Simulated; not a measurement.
**KCl(001) slab, 2 layers: phonon inputs changed**

Aim: a phonon run on KCl(001) slab, 2 layers at the usual settings, then tests of other inputs against it.

Method: DFT PBE, scalar-relativistic, plane waves, PAW; PAW set soft_1.

**1. Starting point**

The cell holds 4 atoms: 2 Cl and 2 K. Its edges and angles: a = 4.425 Å, b = 4.425 Å, c = 30.090 Å, α = 90.0°, β = 90.0°, γ = 90.0°. Vacuum lies along c.

**2. Linear response at the zone centre**

The cell comes from relaxations at this level that are not shown. The zone centre comes first: it holds the modes that light can see, as far as symmetry allows. The response to a homogeneous field gives the Born charges and the dielectric tensor.

input.yaml reads:

```yaml
crystal:
  lattice:
    - [3.1288768475, 3.1288768475, 0.0]
    - [-3.1288768475, 3.1288768475, 0.0]
    - [0.0, 0.0, 30.09002742]
  atoms:
    - { symbol: Cl, position: [0.5, 0.5, 0.2146279189] }
    - { symbol: Cl, position: [0.0, 0.0, 0.3219285878] }
    - { symbol: K, position: [0.0, 0.0, 0.2166299311] }
    - { symbol: K, position: [0.5, 0.5, 0.3199265757] }
  periodic: [true, true, false]
kpoints:
  mp_grid: { grid: [4, 4, 1] }
hamiltonian:
  xc: pbe
  pseudopotentials: { kind: paw, paw: { folder: soft_1 } }
scf:
  occupations: { method: fixed }
output:
  eigenvalues: true
phonons:
  method: dfpt
  dielectric: true
```

Launch:

```console
dft run input.yaml --threads 4 --pin off --max-ram 16384MiB --backend cpu --events-out ev --progress --plain --runs-dir out
```

Numbers of over 12 decimals in the logs are rounded to 6 here.

Log:

```text
Warning: phonons.dielectric: true without phonons.rigid_motions: the static dielectric tensor ε⁰ will be withheld (ε∞, Z* and the rows of modes are given); for a crystal or a slab, whose only rigid motions are the translations, set phonons.rigid_motions: translations
Warning: crystal.symmetry: narrowed to the stabiliser of the run's FFT grids — unitary ops 16 → 8. A phonons.method: dfpt run fills in the rows of the dynamical matrix that it does not solve by its symmetry operations, which is exact only for operations that map its FFT grids onto themselves: filled in by any other, the frequencies could depend on the order in which like atoms are typed, or, by more than the grids' own error, on where the crystal sits among the grids' points. Excluded: 8 operations. The run can therefore solve more perturbations, solve them on more k-points, or both, and cost more. [rest of the remark cut]
Engine: dft, aarch64-unknown-linux-gnu
Pseudopotentials: kind: paw
Pseudopotential: Cl, paw, valence charge 7, recommended cutoff 420 eV (normal), soft_1/Cl.paw
Pseudopotential: K, paw, valence charge 9, recommended cutoff 420 eV (normal), soft_1/K.paw
Functional definition: PBE
  parameter kappa = 0.804
  parameter beta = 0.066725
  exchange = pbe_x(kappa = kappa, mu = beta*pi^2/3)
  correlation = pbe_c(beta = beta)
Crystal: 4 atoms, lattice volume = 589.155 Å³
Basis set: ecut = 420 eV, 11637 PW (Γ), exchange–correlation on 60×60×432 points (8 copies of the dense FFT grid, shifted against one another)
Bands: 20, of which v1, the nominal top of the filled ones, is band 16 counted from 1 (15 counted from 0)
Symmetry: 16 space group operations
k-points: 7 of 16 (irreducible under 2 space group operations, time reversal used)
Non-local potential: Cl, projectors of the file, l = 0: 2, l = 1: 2, l = 2: 1
Non-local potential: K, projectors of the file, l = 0: 3, l = 1: 2, l = 2: 2
PAW form: soft (Blöchl's): semilocal exchange-correlation on the pseudo side does not see the compensation charge
PAW one-centre angular grid: Cl, 110 points (default); XC on 64 Gauss nodes
PAW one-centre angular grid: K, 110 points (default); XC on 64 Gauss nodes
Initial density: superposition of atomic densities (neutral atoms: chi_scale 0, normalization atom)
Initial wavefunctions: pseudopotential atomic-orbital guess
Functional: x = pbe(κ = 0.804, μ = 0.219515), c = pbe(β = 0.066725)
SCF iter   1: F=—  HF=-5243.223164 eV  |F-HF|=—  |Δ(HF+E_count)|=         —  Δρ=1.31e-2  dr2=2.95e0  ethr=3.10e-3  ⟨swp⟩=7.9  Hψ=761  notcnv=0  defer=12
preconditioner: auto → Resta (q_TF=auto, 1.679 Å⁻¹)  ε∞=1.3  [insulator: Δε(μ)=6.403 eV  Ē_g=14.143 eV  n_scr=52 (ndim 8)  ℏωp=8.1 eV  f_vac=0.710  ε∞_Penn≈1.3  vacuum switching on, ρ_ref=1.5e-2 e/Å³]
SCF iter   2: F=—  HF=-5242.186946 eV  |F-HF|=—  |Δ(HF+E_count)|=    1.04e0  Δρ=5.27e-3  dr2=1.90e-1  ethr=3.10e-3  ⟨swp⟩=3.6  Hψ=363  notcnv=0  defer=12
SCF iter   3: F=—  HF=-5242.168697 eV  |F-HF|=—  |Δ(HF+E_count)|=   1.82e-2  Δρ=2.32e-3  dr2=4.11e-2  ethr=5.94e-4  ⟨swp⟩=2.6  Hψ=210  notcnv=0  defer=14
SCF iter   4: F=—  HF=-5242.170249 eV  |F-HF|=—  |Δ(HF+E_count)|=   1.55e-3  Δρ=2.38e-4  dr2=2.52e-4  ethr=1.29e-4  ⟨swp⟩=3.4  Hψ=220  notcnv=0  defer=14
SCF iter   5: F=—  HF=-5242.170253 eV  |F-HF|=—  |Δ(HF+E_count)|=   4.07e-6  Δρ=6.10e-5  dr2=3.09e-5  ethr=7.88e-7  ⟨swp⟩=3.1  Hψ=331  notcnv=0  defer=14
SCF iter   6: F=—  HF=-5242.170265 eV  |F-HF|=—  |Δ(HF+E_count)|=   1.18e-5  Δρ=2.90e-5  dr2=3.58e-6  ethr=9.66e-8  ⟨swp⟩=2.3  Hψ=244  notcnv=0  defer=14
SCF iter   7: F=—  HF=-5242.170263 eV  |F-HF|=—  |Δ(HF+E_count)|=   1.87e-6  Δρ=6.88e-6  dr2=3.28e-7  ethr=1.12e-8  ⟨swp⟩=2.1  Hψ=258  notcnv=0  defer=14
SCF iter   8: F=—  HF=-5242.170298 eV  |F-HF|=—  |Δ(HF+E_count)|=   3.50e-5  Δρ=1.98e-6  dr2=1.05e-8  ethr=1.02e-9  ⟨swp⟩=2.7  Hψ=261  notcnv=0  defer=14
SCF iter   9: F=—  HF=-5242.170298 eV  |F-HF|=—  |Δ(HF+E_count)|=   1.11e-8  Δρ=2.59e-7  dr2=7.22e-10  ethr=3.29e-11  ⟨swp⟩=2.6  Hψ=254  notcnv=0  defer=14
SCF iter  10: F=-5242.170298 eV  HF=-5242.170298 eV  |F-HF|=5.18e-11  |Δ(HF+E_count)|=  3.91e-11  Δρ=4.10e-8  dr2=5.64e-12  ethr=1.00e-12  ⟨swp⟩=20.4  Hψ=1378  notcnv=0
SCF 1 converged in 10 iterations: F = -5242.170298 eV  dr2 = 5.64e-12
  greatest PAW one-centre occupation: 0.987 electrons in one spin orbital (limit 2), on the K atom at site 3 (counted from 0), in its partial waves of l = 0
DFPT response loops at Γ: preconditioner auto → none (the input reference at scf.mixing.eps_inf says where Resta's filter doesn't serve); β = 0.50; Broyden in place of MSR1
── the response to a field inside a basis, on 4×4×1 k-points: an SCF that follows is theirs, and a resumed run solves both again ──
Bands: 17, of which v1, the nominal top of the filled ones, is band 16 counted from 1 (15 counted from 0)
k-points: 3 of 16 (irreducible under 8 space group operations)
Initial density: handed on by an earlier stage of this run
Initial wavefunctions: pseudopotential atomic-orbital guess (no wavefunctions were taken with the density)
Eigensolver: Dense (3 Hₖ)
SCF iter   1: F=—  HF=-5242.166037 eV  |F-HF|=—  |Δ(HF+E_count)|=         —  Δρ=7.20e-5  dr2=6.78e-6  ethr=1.00e-1
preconditioner: auto → Resta (q_TF=auto, 1.679 Å⁻¹)  ε∞=1.4  [insulator: Δε(μ)=5.378 eV  Ē_g=12.845 eV  n_scr=52 (ndim 8)  ℏωp=8.1 eV  f_vac=0.763  ε∞_Penn≈1.4  vacuum switching on, ρ_ref=1.2e-2 e/Å³]
SCF iter   2: F=—  HF=-5242.166041 eV  |F-HF|=—  |Δ(HF+E_count)|=   3.81e-6  Δρ=3.64e-5  dr2=1.74e-6  ethr=2.12e-8
SCF iter   3: F=-5242.166042 eV  HF=-5242.166042 eV  |F-HF|=3.62e-8  |Δ(HF+E_count)|=   1.43e-6  Δρ=1.76e-6  dr2=4.45e-8  ethr=5.43e-9
SCF 1 converged in 3 iterations: F = -5242.166042 eV  dr2 = 4.45e-8
DFPT response loops at Γ: mixed as the last ones told, above
SCF converged after 10 iterations
Free energy (F): -5242.170298 eV
Harris-Foulkes:  -5242.170298 eV  (|F-HF|=5.18e-11)
Internal energy: -5242.170298 eV  (E = F + TS)
E sigma→0 (E₀):  -5242.170298 eV
Fermi energy:    -6.237294 eV
--- Per-component energies (eV) ---
  E_band       = -492.932899
  E_kinetic    = 816.250679
  E_local      = -28282.828818  (includes V_loc(G=0)·N_el)
  E_nonlocal   = 87.692375
  E_hartree    = 13758.151401
  E_xc         = -487.407140
  E_vxc        = -565.774101  (∫ρ·V_xc dr)
  E_paw        = -2882.522281  (= ΣΔE_a)
  E_vpaw       = -64.576105  (= ΣTr[D̂ρ^β])
  E_aug_tail   = 0.000208  (compensation charges beyond the density's cutoff)
  E_ewald      = 11748.493277
  E_smearing   = -0.000000  (= −TS)
  E_closure    = -0.000000  (closes the sum)
  Σ components = -5242.170298   (vs F -5242.170298, Δ=0.00e0)
--- Band table (eV; the first three rows and the last of 7) ---
  k-point 0: bands = [... 12 lower, -6.3357, -6.3357, -6.2373, -6.2373, -1.2786 (-1.2787°), -0.7087 (-0.7095°), 0.1747, 0.4750]
  k-point 1: bands = [... 12 lower, -6.5220, -6.4273, -6.3739, -6.3611, -0.6115 (-0.6117°), -0.2521 (-0.2529°), 0.7233, 0.9588]
  k-point 2: bands = [... 12 lower, -6.4977, -6.4977, -6.4607, -6.4607, 0.7427, 0.7427, 1.0097, 1.0097]
  k-point 6: bands = [... 12 lower, -6.5427, -6.5427, -6.4045, -6.4045, 0.7314, 0.7314, 1.8179, 1.8179]
  ° read free of the cell's end (the report's vacuum.weakly_bound_levels)
--- Phonons (Γ-DFPT): 8 representative perturbations + reference, on 7 of 16 k-points (Σ response iterations 35) ---
  ASR residual: 1.691e-4 → 0.000e0 eV/Å²; symmetrization residual: 3.161e-6 eV/Å²
  The last average, over the group as it would stand without the narrowing to the FFT grids, took up to 2.069e-5 eV/Å² of the zone centre's force constants
  ASR residual per site (eV/Å²): 4.88e-5 1.13e-4 1.69e-4 5.93e-5
  Γ frequencies (cm⁻¹): 0.00 0.00 0.00 46.38 46.38 102.44 107.93 143.48 143.48 145.21 145.21 161.45
  ε∞ (high-frequency dielectric tensor):
        1.290709     0.000000     0.000000
        0.000000     1.290709     0.000000
        0.000000     0.000000     1.126260
  α∞ (the layer's polarisability for a field applied outside it; Å, Gaussian; ε∞ is over the cell's 30.090 Å):
        0.696100     0.000000     0.000000
        0.000000     0.696100     0.000000
        0.000000     0.000000     0.302329
  ε⁰ (static dielectric tensor): not given — the deck does not say what the cell's rigid motions are, and on a molecule in a box or a wire the rigid rotations would enter the sum over the modes at Γ. For a crystal or a slab, whose only rigid motions are the translations, set phonons.rigid_motions: translations.
  Born effective charges Z* (e; rows j = field, columns β = displacement):
    site 0:
        -1.17285    0.00000    0.00000
         0.00000   -1.17285   -0.00000
         0.00000    0.00000   -0.47366
    site 1:
        -1.17285    0.00000    0.00000
         0.00000   -1.17285   -0.00000
         0.00000    0.00000   -0.47366
    site 2:
         1.17285   -0.00000    0.00000
        -0.00000    1.17285   -0.00000
         0.00000   -0.00000    0.47366
    site 3:
         1.17285   -0.00000   -0.00000
        -0.00000    1.17285    0.00000
        -0.00000   -0.00000    0.47366
  Z* charge neutrality: 2.039e-3 e pre-enforcement
  solved inside a basis spanned on kpoints, on 4×4×1 k-points, its susceptibility summed on 8×8×1: ε∞ is read to err by 1.3e-3, Z* by 1.1e-2 e (field_mesh: kpoints solves on kpoints); Z* is corrected for what the basis lacks
  optical modes at Γ without the LO–TO term, one row a degenerate level:
      ω (cm⁻¹)  modes    IR ((D/Å)²/amu)
         46.38      2             0.0000
        102.44      1             0.0000
        107.93      1             0.0000
        143.48      2             6.8276
        145.21      2             0.0000
        161.45      1             0.5568
```

The job ended after 42 s (4 threads of Arm Neoverse V2, shared host; peak memory 1.1 GiB).

Reading the cycles: dr2 is the Hartree energy of the density residual (eV), the measure of convergence; HF is the Harris–Foulkes estimate of the energy, which meets the free energy F at convergence.

A gap read on the k-mesh alone can miss the band edges.

Numbers from this step:

| Quantity | Value |
| --- | --- |
| gap on the k-mesh | 4.959 eV |
| sum-rule residual before enforcement | 1.69e-4 eV/Å² |
| miss of the charge sum rule | 0.002039 e |
| estimated error of the dielectric tensor | 0.001314 |
| estimated error of the Born charges | 0.01078 e |
| point group | 4/mmm |
| area per atom | 4.895 Å² |
| highest optical mode at the zone centre (no LO-TO term) | 161.4 cm⁻¹ |
| lowest optical zone-centre mode | 46.38 cm⁻¹ |
| largest Born charge (third of the trace) | -0.9398 e |

Without the LO-TO term. Patterns of degenerate modes are one choice out of their space. Modes at Γ, with each element's share of the kinetic energy:

```csv
mode,frequency (cm⁻¹),symmetry,Cl %,K %
1,0.0,acoustic,48,52
2,0.0,acoustic,48,52
3,0.0,acoustic,48,52
4,46.4,Eg,47,53
5,46.4,Eg,47,53
6,102.4,A1g,14,86
7,107.9,A1g,86,14
8,143.5,Eu,52,48
9,143.5,Eu,52,48
10,145.2,Eg,53,47
11,145.2,Eg,53,47
12,161.4,A2u,52,48
```

Displacements in mode 5 (46.4 cm⁻¹), the largest set to 1:
```
Cl1  0.78 -0.99  0.00
Cl2 -0.78  0.99  0.00
K3   0.78 -1.00  0.00
K4  -0.78  1.00  0.00
```

Displacements in mode 10 (145.2 cm⁻¹), the largest set to 1:
```
Cl1  0.00 -1.00  0.00
Cl2  0.00  1.00  0.00
K3   0.00  0.90  0.00
K4   0.00 -0.90  0.00
```

Before it was imposed, the acoustic sum rule was missed by 1.7e-4 eV/Å² and the charge sum rule by 0.0020 e. Small misses are needed for a sound result but don't prove that mesh and cutoff are converged. The lowest optical mode is real, 46.4 cm⁻¹.

**3. The dispersion**

Stability and thermal properties need the whole zone. Linear response on a 4×4×1 q mesh gives force constants as far as a supercell of that size would, and the tensors from the zone-centre run are typed in so that the long-range dipole term is interpolated apart.

input.yaml, the sections that differ from step 2:

```yaml
phonons:
  method: dfpt
  qmesh: [4, 4, 1]
  temperatures: { t_max: 1000, t_step: 50 }
  qpath:
    path: [[0.0, 0.0, 0.0], [0.0, 0.5, 0.0], [0.5, 0.5, 0.0], [0.0, 0.0, 0.0]]
    npoints: 10
  isolated: true
  non_analytic_term:
    high_frequency_dielectric_tensor: [[1.2907, 0.0, 0.0], [0.0, 1.2907, 0.0], [0.0, 0.0, 1.1263]]
    born_effective_charges:
      - { species: Cl, tensor: [[-1.1728, 0.0, 0.0], [0.0, -1.1728, 0.0], [0.0, 0.0, -0.4737]] }
      - { species: Cl, tensor: [[-1.1728, 0.0, 0.0], [0.0, -1.1728, 0.0], [0.0, 0.0, -0.4737]] }
      - { species: K, tensor: [[1.1728, 0.0, 0.0], [0.0, 1.1728, 0.0], [0.0, 0.0, 0.4737]] }
      - { species: K, tensor: [[1.1728, 0.0, 0.0], [0.0, 1.1728, 0.0], [0.0, 0.0, 0.4737]] }
    source: "zone-centre run at this cell"
# crystal, kpoints, hamiltonian, scf, output: as in step 2
```

Log:

```text
Warning: phonons: the dynamical matrix that this run interpolates holds no multipole term above the dipole-dipole one, and a site of this crystal is no centre of inversion, so its interpolated transverse optical and acoustic branches and sound speeds can stay off near Gamma, and the density of states and the thermodynamics with them. What a run solves at a wave vector of phonons.qpoints, Gamma apart, where the deck admits one, is free of this, and under fd what a larger phonons.supercell samples
[...]
Crystal: 4 atoms, lattice volume = 589.155 Å³
Basis set: ecut = 420 eV, 11637 PW (Γ), exchange–correlation on 60×60×432 points (8 copies of the dense FFT grid, shifted against one another)
Bands: 20, of which v1, the nominal top of the filled ones, is band 16 counted from 1 (15 counted from 0)
Symmetry: 16 space group operations
k-points: 6 of 16 (irreducible under 8 space group operations)
[...]
SCF iter   1: F=—  HF=-5243.223393 eV  |F-HF|=—  |Δ(HF+E_count)|=         —  Δρ=1.31e-2  dr2=2.95e0  ethr=3.10e-3  ⟨swp⟩=8.0  Hψ=658  notcnv=0  defer=10
[...]
SCF iter  10: F=-5242.170298 eV  HF=-5242.170298 eV  |F-HF|=1.09e-11  |Δ(HF+E_count)|=  2.06e-10  Δρ=3.77e-8  dr2=7.70e-12  ethr=1.00e-12  ⟨swp⟩=20.7  Hψ=1161  notcnv=0
SCF 1 converged in 10 iterations: F = -5242.170298 eV  dr2 = 7.70e-12
[...]
NSCF: frozen V_eff on 6 k-points
[...]
DFPT response loops at q = (0, 0, 0) (fractional): preconditioner auto → none (the input reference at scf.mixing.eps_inf says where Resta's filter doesn't serve); β = 0.50; Broyden in place of MSR1
[...]
SCF converged after 10 iterations
Free energy (F): -5242.170298 eV
[...]
Internal energy: -5242.170298 eV  (E = F + TS)
E sigma→0 (E₀):  -5242.170298 eV
Fermi energy:    -6.237291 eV
[...]
--- Band table (eV; the first three rows and the last of 6) ---
  k-point 0: bands = [... 12 lower, -6.3357, -6.3357, -6.2373, -6.2373, -1.2786 (-1.2787°), -0.7087 (-0.7095°), 0.1747, 0.4749]
  k-point 1: bands = [... 12 lower, -6.5220, -6.4273, -6.3739, -6.3611, -0.6115 (-0.6117°), -0.2521 (-0.2529°), 0.7232, 0.9587]
  k-point 2: bands = [... 12 lower, -6.4977, -6.4977, -6.4607, -6.4607, 0.7427, 0.7427, 1.0097, 1.0097]
  k-point 5: bands = [... 12 lower, -6.5427, -6.5427, -6.4045, -6.4045, 0.7314, 0.7314, 1.8179, 1.8179]
  ° read free of the cell's end (the report's vacuum.weakly_bound_levels)
--- Phonons (Γ-DFPT): 8 representative perturbations + reference (Σ response iterations 37) ---
  ASR residual: 1.923e-4 → 0.000e0 eV/Å²; symmetrization residual: 2.499e-6 eV/Å²
[...]
ASR residual per site (eV/Å²): 1.32e-4 1.92e-4 6.92e-5 3.90e-5
[...]
--- Phonons (arbitrary-q DFPT): 6 irreducible q on the 4×4×1 mesh ---
  q = [0.0000, 0.0000, 0.0000] (star 1, of the zone-centre solve; hermiticity 3.02e-6, symmetrization 5.32e-13, taken by the last average 1.13e-5): -0.00 0.00 0.00 46.38 46.38 102.44 107.93 143.48 143.48 145.21 145.21 161.45
  q = [0.0000, 0.2500, 0.0000] (star 4, 8 solved perturbations in 112 linear systems a pass and spin channel, the states on 16 of 16 k-point pairs; hermiticity 1.84e-6, symmetrization 1.99e-8, taken by the last average 1.03e-5): 23.99 56.30 70.11 75.31 87.84 95.68 105.01 114.14 134.22 134.68 164.16 186.68
[...]
q = [0.2500, 0.2500, 0.0000] (star 4, 12 solved perturbations on 10 of 16 k-point pairs; hermiticity 2.67e-6, symmetrization 1.40e-8, taken by the last average 8.53e-6): 31.13 51.59 75.65 78.26 99.25 100.25 115.12 118.95 141.87 146.74 148.96 159.57
[...]
sum rule: each row above includes the acoustic sum rule's correction from the zone centre's row sums; it moved no ω² by more than (1.21 cm⁻¹)²
  mesh force constants: q→R imaginary residual 1.29e-18; ASR residual 1.923e-4 → 0.000e0 eV/Å²; symmetrization residual 4.441e-16 eV/Å²
  interpolated dispersion: 31 rows × 12 modes
  density of states and harmonic sums: on the 16×16×1 q-mesh, interpolated from the force constants of a 4×4×1 supercell (with the dipole–dipole term of supplied tensors)
  largest difference from the sums on the solved wave vectors: F 6.18e-2 eV, S 7.70e-5 and C_V 1.51e-5 eV/K
  zero-point energy: 0.078310 eV/cell   skipped modes (ω ≤ 0): 3   left out of the sums: 9.77e-4 of the cell's modes: C_V's classical limit lies that fraction below 3 k_B per atom; for a crystal, a wire or a layer, F and S can be off by more, and a phonons.interpolated_qmesh denser along its periods is the remedy for the sampling
```

Elapsed: 3.6 min, on 4 threads; peak memory 1.4 GiB.

Numbers from this step:

```
sum-rule residual before enforcement                    : 1.92e-4 eV/Å²
lowest frequency on the path                            : 0 cm⁻¹
highest frequency on the path or at a solved wavevector : 187.8 cm⁻¹
mean frequency                                          : 105.3 cm⁻¹
lowest mode on the q mesh (acoustic modes at Γ apart)   : 23.99 cm⁻¹
zero-point energy per atom                              : 19.58 meV
heat capacity at 300 K                                  : 24.32 J/(mol atoms K)
vibrational entropy at 300 K                            : 44.79 J/(mol atoms K)
```

Frequencies (cm⁻¹) solved at each irreducible wavevector; negative means imaginary. Frequencies by wavevector, by row:

```csv
q in reciprocal lattice units,star,mode 1,mode 2,mode 3,mode 4,mode 10,mode 11,mode 12
0 0 0,1,0,0,0,46.4,145.2,145.2,161.4
0 0.25 0,4,24,56.3,70.1,75.3,134.7,164.2,186.7
0 -0.5 0,2,56.9,56.9,99.3,99.3,140.3,155.4,155.4
0.25 0.25 0,4,31.1,51.6,75.7,78.3,146.7,149,159.6
0.25 -0.5 0,4,51.1,51.1,83.6,83.6,144.1,148.3,148.3
-0.5 -0.5 0,1,46,46,71.6,71.6,149.8,152.5,152.5
```

Symmetry leaves 6 wavevectors to solve. The lowest mode among them, the acoustic zeros apart, lies at q = (0, 0.25, 0) and is real, 24.0 cm⁻¹.

(Part 1 of 2 ends here.)

[Logs are printed without paths, hosts, clocks, repeated set-up lines and the standing remarks that a program may print on its own settings, such as how far it seeks lower states.]

[Hosts, paths, dates, database ids (printed as entryN), source tags and the programs' standing remarks are cut or masked in the printed files.]
